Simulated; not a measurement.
# A ladder of settings on 1T-MgBr2 antidot lattice, bare edges (29 atoms), part 2 of 2

Aim: see how far forces and energy of 1T-MgBr2 antidot lattice, bare edges (29 atoms) move when the settings change, and what each change costs. A setting counts as converged where the r.m.s. difference of forces stays under 1 % of the r.m.s. force.

Kohn-Sham DFT, PBE, PAW (set soft_2), plane waves.

The cell: 11 Mg and 18 Br. Beside vacuum, support functions can miss their usual error bounds without a warning. The main run has no spin polarisation. Sampling is at Γ alone, for a cell whose shortest periodic width is 11 Å.

So far. Step 7 (Cutoff 350 eV): Forces differ from the reference by 0.26 meV/Å r.m.s., 0.14 % of their size, well within a tolerance of 1 %; the energy by +1.2 meV/atom. Step 8 (Functional r2SCAN (500 eV)): Forces differ from the reference by 64 meV/Å r.m.s., 35 % of their size. It took 87 s and 21 cycles; the reference's time can't be set against it, since the two runs asked for unlike analyses.

## 11. Local order

Bonds and neighbours are counted at the geometry of the runs.

Normalised to the volume that the atoms fill. g(r), total and by pair (bins of 0.2 Å):

| r (Å) | total | Br-Br | Br-Mg | Mg-Mg |
| --- | --- | --- | --- | --- |
| 2.60 | 5.15 | 0.00 | 10.90 | 0.00 |
| 2.80 | 0.39 | 0.00 | 0.83 | 0.00 |
| 3.00 | 0.00 | 0.00 | 0.00 | 0.00 |
| 3.20 | 0.00 | 0.00 | 0.00 | 0.00 |
| 3.40 | 0.00 | 0.00 | 0.00 | 0.00 |
| 3.60 | 0.21 | 0.56 | 0.00 | 0.00 |
| 3.80 | 4.62 | 8.12 | 0.00 | 10.39 |
| 4.00 | 0.00 | 0.00 | 0.00 | 0.00 |
| 4.20 | 0.00 | 0.00 | 0.00 | 0.00 |
| 4.40 | 0.00 | 0.00 | 0.00 | 0.00 |
| 4.60 | 1.54 | 0.00 | 3.27 | 0.00 |
| 4.80 | 0.07 | 0.00 | 0.14 | 0.00 |
| 5.00 | 0.00 | 0.00 | 0.00 | 0.00 |
| 5.20 | 0.00 | 0.00 | 0.00 | 0.00 |
| 5.40 | 0.53 | 1.38 | 0.00 | 0.00 |
| 5.60 | 0.00 | 0.00 | 0.00 | 0.00 |
| 5.80 | 0.00 | 0.00 | 0.00 | 0.00 |
| 6.00 | 1.92 | 0.00 | 4.08 | 0.00 |
| 6.20 | 0.00 | 0.00 | 0.00 | 0.00 |
| 6.40 | 0.00 | 0.00 | 0.00 | 0.00 |
| 6.60 | 1.70 | 3.12 | 0.00 | 3.46 |
| 6.80 | 0.00 | 0.00 | 0.00 | 0.00 |
| 7.00 | 0.00 | 0.00 | 0.00 | 0.00 |
| 7.20 | 0.00 | 0.00 | 0.00 | 0.00 |
| 7.40 | 0.00 | 0.00 | 0.00 | 0.00 |
| 7.60 | 0.84 | 1.23 | 0.00 | 2.60 |
| 7.80 | 0.00 | 0.00 | 0.00 | 0.00 |

Bonds by pair of elements; cutoffs follow the first minimum of g(r), held within bounds set by covalent radii, and pairs that aren't listed don't count as bonded:

| pair A-B | cutoff (Å) | bonds | mean length (Å) | spread (Å) | shortest (Å) | B about A | A about B |
| --- | --- | --- | --- | --- | --- | --- | --- |
| Br-Mg | 3.12 | 54 | 2.67 | 0.024 | 2.62 | 3 | 4.91 |

How many atoms have how many bonded neighbours:

| element | mean | 3 | 4 | 6 |
| --- | --- | --- | --- | --- |
| Br | 3 | 18 | 0 | 0 |
| Mg | 4.91 | 0 | 6 | 5 |

Bond angles, per cent of each kind in bins of 5°:

| angle (°) | Br-Mg-Br | Mg-Br-Mg |
| --- | --- | --- |
| 85–90 | 40.5 | 1.8 |
| 90–95 | 40.5 | 98.1 |
| 95–100 | 0.0 | 0.0 |
| 100–105 | 0.0 | 0.0 |
| 105–110 | 0.0 | 0.0 |
| 110–115 | 0.0 | 0.0 |
| 115–120 | 0.0 | 0.0 |
| 120–125 | 0.0 | 0.0 |
| 125–130 | 0.0 | 0.0 |
| 130–135 | 0.0 | 0.0 |
| 135–140 | 0.0 | 0.0 |
| 140–145 | 0.0 | 0.0 |
| 145–150 | 0.0 | 0.0 |
| 150–155 | 0.0 | 0.0 |
| 155–160 | 0.0 | 0.0 |
| 160–165 | 0.0 | 0.0 |
| 165–170 | 0.0 | 0.0 |
| 170–175 | 0.0 | 0.0 |
| 175–180 | 18.9 | 0.0 |

Bond angles (no mean is given where the spread exceeds 20°):

| angle | count | mean (°) | spread (°) |
| --- | --- | --- | --- |
| Br-Mg-Br | 111 | - | - |
| Mg-Br-Mg | 54 | 91.4 | 0.7 |

Bond length by coordination (bonds to H left out):

| element | coordination | atoms | mean bond length (Å) |
| --- | --- | --- | --- |
| Mg | 4 | 6 | 2.66 |
| Mg | 6 | 5 | 2.67 |

With the cutoffs above, all Br atoms have 3 and 55 % of Mg atoms have 4 bonded neighbours.

The surroundings of Mg8, which bears the longest force, nearest first, numbered as they follow in the input and with coordinates relative to it.

| atom | x | y | z | distance (Å) | bonds | Löwdin charge (e) | Fx | Fy | Fz (eV/Å) |
| --- | --- | --- | --- | --- | --- | --- | --- | --- | --- |
| Mg8 | 0.00 | 0.00 | 0.00 | 0.00 | 4 | 1.05 | 0.444 | -0.305 | 0.086 |
| Br10 | -1.87 | 1.09 | -1.48 | 2.62 | 3 | -0.63 | -0.142 | -0.009 | -0.292 |
| Br7 | -1.89 | -1.10 | 1.52 | 2.66 | 3 | -0.61 | -0.106 | -0.124 | 0.343 |
| Br9 | 0.03 | 2.21 | 1.53 | 2.69 | 3 | -0.63 | -0.029 | -0.054 | 0.174 |
| Br17 | 1.96 | 1.12 | -1.48 | 2.70 | 3 | -0.63 | -0.113 | 0.083 | -0.512 |
| Mg6 | -1.86 | -3.30 | 0.01 | 3.79 | 4 | 1.15 | 0.229 | 0.023 | 0.067 |
| Mg11 | 1.93 | 3.27 | 0.03 | 3.80 | 6 | 1.41 | -0.053 | 0.301 | -0.036 |
| Mg27 | -3.80 | -0.01 | 0.02 | 3.80 | 6 | 1.41 | 0.009 | 0.157 | 0.097 |
| Mg1 | -1.87 | 3.31 | 0.01 | 3.80 | 6 | 1.41 | -0.023 | 0.043 | -0.003 |
| Mg15 | 3.83 | 0.04 | 0.02 | 3.83 | 4 | 1.08 | -0.292 | -0.347 | 0.093 |
| Br26 | -3.79 | -2.19 | -1.46 | 4.61 | 3 | -0.64 | -0.018 | 0.015 | -0.401 |
| Br28 | -3.80 | 2.22 | 1.51 | 4.65 | 3 | -0.61 | 0.052 | -0.067 | 0.140 |
| Br3 | 0.00 | 4.43 | -1.50 | 4.68 | 3 | -0.64 | 0.081 | 0.015 | -0.132 |
| Br16 | 3.85 | 2.23 | 1.51 | 4.70 | 3 | -0.63 | 0.008 | -0.048 | 0.351 |

The column of bonds counts only the pairs Br-Mg within 3.12 Å; other neighbours, such as metal atoms beside each other in a compound, aren't counted, and periodic images can show an atom twice.

## 12. Summary of results

| Quantity | Value |
| --- | --- |
| free energy per atom | -2458.3927 eV/atom |
| r.m.s. force component | 0.1815 eV/Å |
| potential in mid-vacuum, over the Fermi level | 3.434 eV |
| wall time of the 7 DFT runs | 10 min |

**Reading.** Tightening the reference moves its forces by 0.13 % with cutting off the images along the normal and 0.001 % with the preset high at the same cutoff, within the tolerance. No finished run tests a higher cutoff or a denser k-mesh on its own, so convergence there is open, and in a cell without a clear gap sampling can be the largest error. Of the other numerical variants, support functions high (0.14 %) and cutoff 350 eV (0.14 %) stay within 1 % of the reference. Among the changes of functional, dispersion, potentials or spin set against this reference, functional r2SCAN (500 eV) moves the forces most, by 64 meV/Å r.m.s. (35 %). At 29 atoms the run with support functions high takes roughly 23 times the time of plane waves (whose run also made extra analyses, so the like-for-like ratio is larger), in 30 SCF cycles against 20. Differences between support functions and plane waves include what basis error the plane-wave run still has.

In the run with isolated slab (cell lengthened by the program): the potential stands 3.44 eV above the Fermi level over the upper face and 3.43 eV under the lower one, a reading of the work function. In the reference run: 2 levels are partly filled by over 2 % (at Γ alone), and the list of levels jumps by 3.1 eV between -3.92 and -0.82 eV: the Fermi level sits among few, sparse states, as at a band edge, among defect levels or in a metal whose levels bunch into shells on a coarse mesh. The potential stands 3.44 eV above the Fermi level over the upper face and 3.43 eV under the lower one, a reading of the work function, with no dipole correction. With the cutoffs above, all Br atoms have 3 and 55 % of Mg atoms have 4 bonded neighbours.

What to keep in mind: The geometry was built by rule, was displaced at random and isn't relaxed at this level: its force components are 0.18 eV/Å r.m.s.

Wall times in the study that this comes from, which may hold more runs than are used here (SCF and DOS, Mg11Br18, 29 atoms, k-mesh 1×1×1), all on 4 threads of Arm Neoverse V1, shared host:

| level | cutoff | runs | wall time |
| --- | --- | --- | --- |
| PBE | 420 eV | 3 | 16 to 36 s each |
| PBE, high-accuracy support functions | 420 eV | 1 | 6.4 min |
| PBE | 680 eV | 1 | 55 s |
| PBE | 350 eV | 1 | 12 s |
| r2SCAN | 500 eV | 1 | 87 s |

[Hosts, paths, dates, database ids (printed as entryN), source tags and the programs' standing remarks are cut or masked in the printed files.]
